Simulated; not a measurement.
# Ab initio melt-quench of B22.5Ba6.7O60.7Si10.1 (178 atoms), part 4 of 6

Aim: cool B22.5Ba6.7O60.7Si10.1 (178 atoms) from the melt with forces from DFT, and see what structure freezes in.

Kohn-Sham DFT, PBE, PAW (set soft_2), plane waves.

The cell: 40 B, 12 Ba, 108 O and 18 Si. Only the Γ point is sampled, in a cell whose shortest periodic width is 13 Å. No spin–orbit coupling is included.

So far, density (g/cm³): step 5 (distances and neighbours late in the run) 3.35.

## 8. Structure statistics late in the run

The g(r) is a mean over the second half; what follows it is taken at the last frame.

Density 3.35 g/cm³, 12.01 Å³ an atom.

Mean of 14 frames. g(r), total and by pair (bins of 0.2 Å):

| r (Å) | total | O-O | O-B | O-Si | O-Ba | B-B | B-Si |
| --- | --- | --- | --- | --- | --- | --- | --- |
| 1.20 | 0.17 | 0.00 | 0.62 | 0.00 | 0.00 | 0.00 | 0.00 |
| 1.40 | 3.04 | 0.00 | 11.15 | 0.00 | 0.00 | 0.00 | 0.00 |
| 1.60 | 1.58 | 0.00 | 1.03 | 10.51 | 0.00 | 0.00 | 0.00 |
| 1.80 | 0.18 | 0.00 | 0.02 | 1.39 | 0.00 | 0.00 | 0.00 |
| 2.00 | 0.01 | 0.00 | 0.02 | 0.02 | 0.00 | 0.00 | 0.00 |
| 2.20 | 0.12 | 0.29 | 0.01 | 0.00 | 0.01 | 0.13 | 0.00 |
| 2.40 | 1.46 | 3.46 | 0.03 | 0.00 | 0.64 | 2.58 | 0.10 |
| 2.60 | 1.13 | 1.71 | 0.21 | 0.04 | 2.29 | 2.63 | 2.52 |
| 2.80 | 1.14 | 1.23 | 0.63 | 0.26 | 2.81 | 0.48 | 4.31 |
| 3.00 | 0.90 | 0.77 | 1.11 | 0.62 | 1.46 | 0.29 | 0.98 |
| 3.20 | 0.97 | 0.83 | 1.23 | 1.10 | 0.86 | 0.40 | 0.28 |
| 3.40 | 0.96 | 0.76 | 1.29 | 1.12 | 0.73 | 0.69 | 0.27 |
| 3.60 | 1.06 | 0.73 | 1.55 | 1.11 | 0.82 | 0.85 | 0.60 |
| 3.80 | 1.10 | 0.74 | 1.34 | 1.62 | 0.88 | 1.00 | 0.58 |
| 4.00 | 1.05 | 0.77 | 1.13 | 1.56 | 0.88 | 1.20 | 0.98 |
| 4.20 | 0.95 | 0.95 | 0.84 | 1.00 | 0.77 | 1.21 | 1.32 |
| 4.40 | 1.02 | 1.25 | 0.75 | 0.96 | 0.99 | 1.06 | 1.33 |
| 4.60 | 1.06 | 1.35 | 0.75 | 0.88 | 1.22 | 1.09 | 1.44 |
| 4.80 | 1.04 | 1.23 | 0.84 | 0.90 | 1.19 | 1.27 | 1.04 |
| 5.00 | 1.01 | 1.05 | 1.00 | 0.76 | 1.25 | 1.02 | 1.04 |
| 5.20 | 0.97 | 0.91 | 1.10 | 0.89 | 0.99 | 0.91 | 1.13 |
| 5.40 | 0.95 | 0.91 | 1.06 | 1.10 | 0.89 | 0.65 | 0.92 |
| 5.60 | 0.96 | 0.90 | 1.12 | 1.04 | 0.80 | 0.70 | 0.99 |
| 5.80 | 0.97 | 0.93 | 1.09 | 0.99 | 0.81 | 0.91 | 0.87 |
| 6.00 | 1.00 | 0.94 | 1.08 | 1.06 | 0.89 | 1.02 | 0.93 |
| 6.20 | 0.97 | 0.94 | 0.99 | 1.01 | 0.89 | 1.03 | 0.94 |

Bonds by pair of elements; cutoffs follow the first minimum of g(r), held within bounds set by covalent radii, and pairs that aren't listed don't count as bonded:

```csv
pair A-B,cutoff (Å),bonds,mean length (Å),spread (Å),shortest (Å),B about A,A about B
O-B,1.83,128,1.41,0.073,1.23,1.19,3.2
O-Si,2.16,74,1.65,0.053,1.56,0.685,4.11
O-Ba,3.48,108,2.89,0.272,2.35,1,9
```

How many atoms have how many bonded neighbours:

| element | mean | 2 | 3 | 4 | 5 | 6 | 8 | 9 | 10 | 11 | 12 |
| --- | --- | --- | --- | --- | --- | --- | --- | --- | --- | --- | --- |
| B | 3.2 | 1 | 30 | 9 | 0 | 0 | 0 | 0 | 0 | 0 | 0 |
| Ba | 9 | 0 | 0 | 0 | 0 | 1 | 4 | 3 | 2 | 1 | 1 |
| O | 2.87 | 35 | 54 | 17 | 2 | 0 | 0 | 0 | 0 | 0 | 0 |
| Si | 4.11 | 0 | 0 | 16 | 2 | 0 | 0 | 0 | 0 | 0 | 0 |

Oxygen atoms by the number of network formers (Si, P, Ge, B, Al, As, Ga) bound to them:

| network formers bound to O | O atoms | per cent |
| --- | --- | --- |
| 0 | 0 | 0 |
| 1 | 15 | 13.9 |
| 2 | 92 | 85.2 |
| 3 | 1 | 0.9 |

Network units: each former by its oxygen neighbours and how many of them bridge to another former:

| former | O neighbours | bridging O | atoms |
| --- | --- | --- | --- |
| Si | 4 | 2 | 1 |
| Si | 4 | 3 | 3 |
| Si | 4 | 4 | 12 |
| Si | 5 | 5 | 2 |
| B | 2 | 0 | 1 |
| B | 3 | 2 | 8 |
| B | 3 | 3 | 22 |
| B | 4 | 4 | 9 |

Rings of the network by King's shortest-path rule, up to 12 atoms, one path for each pair of neighbours; H, halogens, alkali and alkaline-earth atoms are left out, and the last column divides by all other atoms, bonded or not:

| ring size (atoms) | rings | per network atom |
| --- | --- | --- |
| 6 | 4 | 0.024 |
| 8 | 6 | 0.036 |
| 10 | 4 | 0.024 |
| 12 | 9 | 0.054 |

First main peaks of g(r), for some of the pairs, lie near 2.4 Å (O-O), 1.4 Å (O-B), 1.6 Å (O-Si), 2.7 Å (O-Ba), 2.5 Å (B-B) and 2.7 Å (B-Si). Counting bonds as in the table, 75 % of B atoms have 3, 33 % of Ba atoms have 8, 50 % of O atoms have 3 and 89 % of Si atoms have 4 bonded neighbours. 85 % of the oxygens bridge two formers (Si and B) and 14 % are non-bridging; 1 % join three. The commonest B unit has 3 oxygens, 3 of them shared with other formers (22 of 40 atoms). Rings of 12 atoms are the most common (39 % of those counted); sizes run from 6 to 12, where the search stops.

## 9. Cell and atoms relaxed

Cell and atoms are freed together, to release stress as well as forces.

Contents of input.yaml:

```yaml
crystal:
  lattice:
    - [12.8831, 0.0, 0.0]
    - [0.0, 12.8831, 0.0]
    - [0.0, 0.0, 12.8831]
  atoms:
    - { symbol: B, position: [0.8583, 0.20922, 0.73365] }
    - { symbol: B, position: [0.2703, 0.78578, 0.00462] }
    - { symbol: B, position: [0.75589, 0.86987, 0.14176] }
    - { symbol: B, position: [0.20077, 0.04868, 0.03822] }
    - { symbol: B, position: [0.71467, 0.73905, 0.66192] }
    - { symbol: B, position: [0.98461, 0.06478, 0.72422] }
    - { symbol: B, position: [0.6101, 0.37843, 0.87113] }
    - { symbol: B, position: [0.38238, 0.99878, 0.77516] }
    - { symbol: B, position: [0.33185, 0.74594, 0.48164] }
    - { symbol: B, position: [0.51726, 0.39763, 0.16525] }
    - { symbol: B, position: [0.47934, 0.10086, 0.26585] }
    - { symbol: B, position: [0.83128, 0.23838, 0.48154] }
    - { symbol: B, position: [0.97714, 0.61814, 0.9507] }
    - { symbol: B, position: [0.16124, 0.07809, 0.40747] }
    - { symbol: B, position: [0.01679, 0.05278, 0.53673] }
    - { symbol: B, position: [0.17616, 0.20005, 0.27329] }
    - { symbol: B, position: [0.76088, 0.47069, 0.29465] }
    - { symbol: B, position: [0.09335, 0.34574, 0.38186] }
    - { symbol: B, position: [0.47761, 0.8736, 0.51425] }
    - { symbol: B, position: [0.99252, 0.37401, 0.72646] }
    - { symbol: B, position: [0.0393, 0.83285, 0.54328] }
    - { symbol: B, position: [0.66146, 0.13862, 0.17503] }
    - { symbol: B, position: [0.20617, 0.49519, 0.21237] }
    - { symbol: B, position: [0.99871, 0.28419, 0.23329] }
    - { symbol: B, position: [0.66147, 0.30502, 0.05967] }
    - { symbol: B, position: [0.84457, 0.8448, 0.34397] }
    - { symbol: B, position: [0.06997, 0.89557, 0.72732] }
    - { symbol: B, position: [0.44396, 0.39536, 0.42959] }
    - { symbol: B, position: [0.88151, 0.5457, 0.41941] }
    - { symbol: B, position: [0.83542, 0.35476, 0.14886] }
    - { symbol: B, position: [0.67243, 0.30112, 0.69926] }
    - { symbol: B, position: [0.34799, 0.04301, 0.14431] }
    [... 140 atom lines left out ...]
    - { symbol: Si, position: [0.1799, 0.63282, 0.86422] }
    - { symbol: Si, position: [0.6907, 0.84336, 0.47755] }
    - { symbol: Si, position: [0.20524, 0.88639, 0.18356] }
    - { symbol: Si, position: [0.82896, 0.01822, 0.46121] }
    - { symbol: Si, position: [0.02169, 0.4957, 0.10637] }
    - { symbol: Si, position: [0.75749, 0.87088, 0.82795] }
kpoints:
  mp_grid: { grid: [1, 1, 1] }
hamiltonian:
  xc: pbe
scf:
  occupations: { method: fermi_dirac, width: 0.05 }
output:
  forces: true
relax:
  f_tol: 0.05
  max_steps: 150
  cell: {}
```

On the command line:

```sh
$ dft run input.yaml --threads 32 --pin off --max-ram 92160MiB --backend cuda --events-out ev --progress --plain --runs-dir out --max-vram 78GiB
```

Numbers of over 12 decimals in the logs are rounded to 6 here.

The program printed:

```text
[...]
Crystal: 178 atoms, lattice volume = 2138.263 Å³
Basis set: ecut = 420 eV, 41851 PW (Γ), exchange–correlation on 180×180×180 points (8 copies of the dense FFT grid, shifted against one another)
Bands: 658, of which v1, the nominal top of the filled ones, is band 480 counted from 1 (479 counted from 0)
Symmetry: 1 space group operations
[...]
k-points: 1
[...]
SCF iter   1: F=—  HF=-150536.445810 eV  |F-HF|=—  |Δ(HF+E_count)|=         —  Δρ=3.34e-3  dr2=2.67e-1  ethr=1.77e-3  ⟨swp⟩=7.0  Hψ=3215  notcnv=0  defer=118
[...]
SCF iter   2: F=—  HF=-150536.446487 eV  |F-HF|=—  |Δ(HF+E_count)|=   6.78e-4  Δρ=1.78e-3  dr2=6.90e-2  ethr=2.78e-5  ⟨swp⟩=2.0  Hψ=1135  notcnv=0  defer=172
[...]
SCF iter  10: F=-150536.448799 eV  HF=-150536.448799 eV  |F-HF|=3.14e-8  |Δ(HF+E_count)|=   1.58e-7  Δρ=2.07e-6  dr2=7.57e-8  ethr=1.04e-11  ⟨swp⟩=4.0  Hψ=1993  notcnv=0
SCF 1 converged in 10 iterations: F = -150536.448799 eV  dr2 = 7.57e-8
[...]
relax step   1: F+E_penalty+E_count = -150536.44879922 eV  Δ(F+E_penalty+E_count) = +0.000e0 eV  max|allowed force component| = 3.213e0 eV/Å  Δτ_max = 0.0000 Å  P = +5.227 GPa  Ω = 2138.263 Å³  (10 SCF iters, dr2 threshold 1.00e-7 eV, accepted)
[... from here on, the SCF cycles and remarks between the steps are left out ...]
relax step   8: F+E_penalty+E_count = -150546.05283904 eV  Δ(F+E_penalty+E_count) = -5.681e-2 eV  max|allowed force component| = 7.538e-1 eV/Å  Δτ_max = 0.1950 Å  P = -0.021 GPa  Ω = 2301.267 Å³  energy of the carried Pulay correction = -5.974e-1 eV  (8 SCF iters, dr2 threshold 3.14e-6 eV, accepted)
relax step  15: F+E_penalty+E_count = -150546.19400114 eV  Δ(F+E_penalty+E_count) = -1.410e-3 eV  max|allowed force component| = 1.225e-1 eV/Å  Δτ_max = 0.0191 Å  P = -0.022 GPa  Ω = 2307.917 Å³  energy of the carried Pulay correction = -6.209e-1 eV  (7 SCF iters, dr2 threshold 2.74e-7 eV, accepted)
relax step  22: F+E_penalty+E_count = -150547.22240708 eV  Δ(F+E_penalty+E_count) = +3.593e-2 eV  max|allowed force component| = 2.365e-1 eV/Å  Δτ_max = 0.0431 Å  P = -0.143 GPa  Ω = 2343.304 Å³  energy of the carried Pulay correction = -1.263e-1 eV  (8 SCF iters, dr2 threshold 8.65e-7 eV, accepted)
relax step  29: F+E_penalty+E_count = -150547.10769420 eV  Δ(F+E_penalty+E_count) = +1.472e-1 eV  max|allowed force component| = 4.920e-1 eV/Å  Δτ_max = 0.2000 Å  P = -0.093 GPa  Ω = 2358.665 Å³  energy of the carried Pulay correction = -1.888e-1 eV  (8 SCF iters, dr2 threshold 1.81e-6 eV, rejected (line search))
relax step  36: F+E_penalty+E_count = -150547.30614948 eV  Δ(F+E_penalty+E_count) = -3.661e-3 eV  max|allowed force component| = 4.362e-2 eV/Å  Δτ_max = 0.0399 Å  P = +0.003 GPa  Ω = 2358.565 Å³  energy of the carried Pulay correction = -1.882e-1 eV  (11 SCF iters, accepted)
relax step  38: F+E_penalty+E_count = -150547.50096765 eV  Δ(F+E_penalty+E_count) = +3.890e-3 eV  max|allowed force component| = 2.862e-2 eV/Å  Δτ_max = 0.0115 Å  P = +0.009 GPa  Ω = 2360.225 Å³  energy of the carried Pulay correction = -5.989e-3 eV  (8 SCF iters, dr2 threshold 3.54e-8 eV, accepted)
relax step  39: F+E_penalty+E_count = -150547.50718568 eV  Δ(F+E_penalty+E_count) = -6.218e-3 eV  max|allowed force component| = 2.863e-2 eV/Å  Δτ_max = 0.0000 Å  P = +0.010 GPa  Ω = 2360.225 Å³  stress off target by 4.38e-2 GPa  SCF on the basis re-selected at this cell (its energy is not comparable with the rows above)  (6 SCF iters)
basis re-selected at this cell: Δ(F+E_penalty+E_count) = -6.218e-3 eV, ΔP = +0.001 GPa vs the last step (what re-selecting the basis moved, of the pressure what is left beyond the Pulay correction that the steps carried, after the strain that the cell walked since its last selection, [...]
SCF converged after 6 iterations
Free energy (F): -150547.507186 eV
[...]
Internal energy: -150547.507186 eV  (E = F + TS)
E sigma→0 (E₀):  -150547.507186 eV
Fermi energy:    6.237320 eV
[...]
--- Forces (eV/Å), atoms counted from 1 ---
[... 178 lines of forces left out ...]
  max |Σ_I F_I| component: 2.22e-5 eV/Å
--- Stress (GPa, compression-positive) ---
       -0.026903      -0.012755       0.009768
       -0.012746       0.034143      -0.009948
        0.009760      -0.009949       0.023835
  P = ⅓ Tr σ = 0.0104 GPa (0.104 kbar)
--- Band table (eV) ---
[... left out ...]
--- Relaxed structure (36 steps of the walk, 30 accepted, 3 SCFs on fresh bases) ---
  F+E_penalty+E_count = -150547.50718568 eV   max|allowed force component| = 2.863e-2 eV/Å   (the final SCF, on the basis selected at the relaxed cell)
  cell:  # Å, volume = 2360.2253 Å³
    - [12.871335, -0.024466, 0.017962]
    - [-0.024466, 13.637385, -0.00190888]
    - [0.017962, -0.00190888, 13.446246]
  atoms:
[... 178 atom lines left out ...]
```

Elapsed: 52 s, on 1 × NVIDIA GB200 with 32 threads of Arm Neoverse V2, shared host; peak memory 1.5 GiB; 4.7 min of CPU time.

That memory is the host's.

The program notes that the band table was not solved further than the SCF left it.

Relaxation path (22 of 39):

```
step  energy less that of the first step (eV)  largest force component (eV/Å)  pressure (GPa)  volume (Å³)
   1                                   0.0000                          3.2126            5.23      2138.26
   3                                  -8.0918                          0.9910           -1.12      2273.40
   5                                  -9.1708                          0.5376           -0.50      2292.42
   6                                  -9.4645                          0.3096            0.04      2292.69
   8                                  -9.6040                          0.7538           -0.02      2301.27
  10                                  -9.6568                          0.5276           -0.06      2306.60
  12                                  -9.7242                          0.1468            0.04      2305.86
  14                                  -9.7438                          0.0662           -0.04      2307.57
  15                                  -9.7452                          0.1225           -0.02      2307.92
  17                                  -9.7500                          0.0854            0.01      2308.85
  19                                  -9.7517                          0.0464           -0.01      2309.68
  21                                 -10.8095                          0.1177            0.19      2329.57
  23                                 -10.7867                          0.1571            0.02      2346.29
  25                                 -10.7288                          0.2860            0.08      2354.76
  26                                 -10.8011                          0.1077            0.04      2353.35
  28                                 -10.8061                          0.1700           -0.04      2359.30
  30                                 -10.8332                          0.1475            0.00      2358.88
  32                                 -10.8455                          0.1220           -0.01      2358.68
  34                                 -10.8537                          0.1390            0.02      2358.38
  35                                 -10.8301                          0.1659           -0.05      2359.38
  37                                 -11.0561                          0.0437            0.06      2358.57
 39*                                 -11.0584                          0.0286            0.01      2360.23
```

Relaxation steps marked * repeat the geometry before them on a plane-wave basis chosen anew for their cell, so energy and pressure can jump there. Other such steps can lie between the rows shown. The log counts 3 steps on a newly chosen plane-wave basis, not all of them marked here; energy and pressure can jump at such steps. Relaxation steps 11, 16, 25, 29, 33, 35 were tried and not accepted.

```csv
cell as run,before,after,change
a (Å),12.883,12.871,-0.1 %
b (Å),12.883,13.637,+5.9 %
c (Å),12.883,13.446,+4.4 %
α (°),90.00,90.02,+0.0 %
β (°),90.00,89.84,-0.2 %
γ (°),90.00,90.21,+0.2 %
volume (Å³/atom),12.01,13.26,+10.4 %
```

The atoms that moved most (Å, as changes of fractional coordinates times the final cell):

| atom | dx | dy | dz | length |
| --- | --- | --- | --- | --- |
| Ba47 | -0.500 | -0.293 | -1.016 | 1.170 |
| Ba46 | 0.385 | 0.067 | -1.032 | 1.103 |
| O106 | 0.532 | -0.513 | -0.210 | 0.768 |
| O85 | -0.665 | 0.314 | 0.204 | 0.763 |
| O63 | -0.007 | 0.600 | 0.395 | 0.719 |
| O67 | -0.479 | -0.247 | -0.470 | 0.715 |
| O101 | -0.107 | -0.492 | 0.482 | 0.698 |
| O111 | 0.549 | -0.378 | -0.100 | 0.674 |

The relaxation changed the energy by -62.1 meV/atom, and atoms moved by 0.33 Å r.m.s., 1.2 Å at most.

## 10. Distances and neighbours after relaxation

Density 3.03 g/cm³, 13.26 Å³ an atom.

g(r), total and by pair (bins of 0.2 Å):

```csv
r (Å),total,O-O,O-B,O-Si,O-Ba,B-B,B-Si
1.20,0.11,0.00,0.40,0.00,0.00,0.00,0.00
1.40,3.41,0.00,12.50,0.00,0.00,0.00,0.00
1.60,1.77,0.00,1.19,11.83,0.00,0.00,0.00
1.80,0.15,0.00,0.00,1.26,0.00,0.00,0.00
2.00,0.00,0.00,0.00,0.00,0.00,0.00,0.00
2.20,0.00,0.00,0.00,0.00,0.00,0.00,0.00
2.40,1.62,4.10,0.00,0.00,0.24,1.95,0.00
2.60,1.01,1.61,0.03,0.00,2.02,3.52,1.47
2.80,1.11,1.10,0.44,0.06,3.32,0.79,5.17
3.00,0.81,0.71,0.87,0.70,1.38,0.12,1.79
3.20,0.86,0.62,1.33,0.89,0.64,0.22,0.13
3.40,0.98,0.78,1.37,0.91,0.94,0.81,0.23
3.60,1.09,0.76,1.56,1.33,0.67,0.82,0.39
3.80,1.12,0.82,1.48,1.49,1.01,0.65,0.47
4.00,1.23,1.00,1.21,1.69,0.86,1.48,0.65
4.20,0.91,0.77,1.02,0.98,0.94,1.06,0.96
4.40,0.91,1.01,0.61,0.88,1.01,1.23,1.55
4.60,1.08,1.52,0.74,0.70,1.06,0.89,1.18
4.80,1.07,1.21,0.86,0.88,1.28,1.07,1.54
5.00,1.07,1.20,0.90,1.02,1.10,1.79,1.25
5.20,1.02,0.96,1.10,0.89,1.27,0.86,1.21
5.40,0.95,0.83,0.98,1.10,1.07,0.85,0.94
5.60,0.90,0.89,1.05,1.03,0.69,0.56,0.74
5.80,0.97,0.86,1.25,0.94,0.62,0.73,0.93
6.00,0.98,0.91,1.04,1.11,0.86,0.72,1.05
6.20,0.99,0.97,1.08,1.00,0.85,1.16,0.71
```

Bonds by pair of elements; cutoffs follow the first minimum of g(r), held within bounds set by covalent radii, and pairs that aren't listed don't count as bonded:

```
pair A-B  cutoff (Å)  bonds  mean length (Å)  spread (Å)  shortest (Å)  B about A  A about B
     O-B        1.83    128             1.41       0.065          1.25       1.19        3.2
    O-Si        2.16     74             1.65       0.045          1.57      0.685       4.11
    O-Ba        3.29     83             2.83       0.189          2.42      0.769       6.92
```

How many atoms have how many bonded neighbours:

```csv
element,mean,2,3,4,5,6,7,8,9
B,3.2,1,30,9,0,0,0,0,0
Ba,6.92,0,0,0,0,4,6,1,1
O,2.64,48,52,7,1,0,0,0,0
Si,4.11,0,0,16,2,0,0,0,0
```

Bond angles (no mean is given where the spread exceeds 20°):

```csv
angle,count,mean (°),spread (°)
O-B-O,145,116,8.2
O-Si-O,116,109,11.6
B-O-Ba,90,-,-
B-O-Si,51,134,10.6
```

Oxygen atoms by the number of network formers (Si, P, Ge, B, Al, As, Ga) bound to them:

```csv
network formers bound to O,O atoms,per cent
0,0,0
1,15,13.9
2,92,85.2
3,1,0.9
```

Network units: each former by its oxygen neighbours and how many of them bridge to another former:

```
former  O neighbours  bridging O  atoms
    Si             4           2      1
    Si             4           3      3
    Si             4           4     12
    Si             5           5      2
     B             2           0      1
     B             3           2      8
     B             3           3     22
     B             4           4      9
```

Bond length by coordination (bonds to H left out):

```csv
element,coordination,atoms,mean bond length (Å)
B,2,1,1.27
B,3,30,1.38
B,4,9,1.49
Ba,6,4,2.83
Ba,7,6,2.82
Ba,8,1,2.79
Ba,9,1,2.92
O,2,48,1.53
O,3,52,2.00
O,4,7,2.38
O,5,1,2.34
Si,4,16,1.64
Si,5,2,1.74
```

Rings of the network by King's shortest-path rule, up to 12 atoms, one path for each pair of neighbours; H, halogens, alkali and alkaline-earth atoms are left out, and the last column divides by all other atoms, bonded or not:

```csv
ring size (atoms),rings,per network atom
6,4,0.024
8,6,0.036
10,4,0.024
12,9,0.054
```

First main peaks of g(r), for some of the pairs, lie near 2.4 Å (O-O), 1.4 Å (O-B), 1.6 Å (O-Si), 2.8 Å (O-Ba), 2.5 Å (B-B) and 2.8 Å (B-Si). With the cutoffs above, 75 % of B atoms have 3, 50 % of Ba atoms have 7, 48 % of O atoms have 3 and 89 % of Si atoms have 4 bonded neighbours. The O-B-O angle averages 116° with a spread of 8°. 85 % of the oxygens bridge two formers (Si and B) and 14 % are non-bridging; 1 % join three. The commonest B unit has 3 oxygens, 3 of them shared with other formers (22 of 40 atoms). Rings of 12 atoms are the most common (39 % of those counted); sizes run from 6 to 12, where the search stops.

(Continued in part 5 of 6.)

[Logs are printed without paths, hosts, clocks, repeated set-up lines and the standing remarks that a program may print on its own settings, such as how far it seeks lower states.]

[Hosts, paths, dates, database ids (printed as entryN), source tags and the programs' standing remarks are cut or masked in the printed files.]
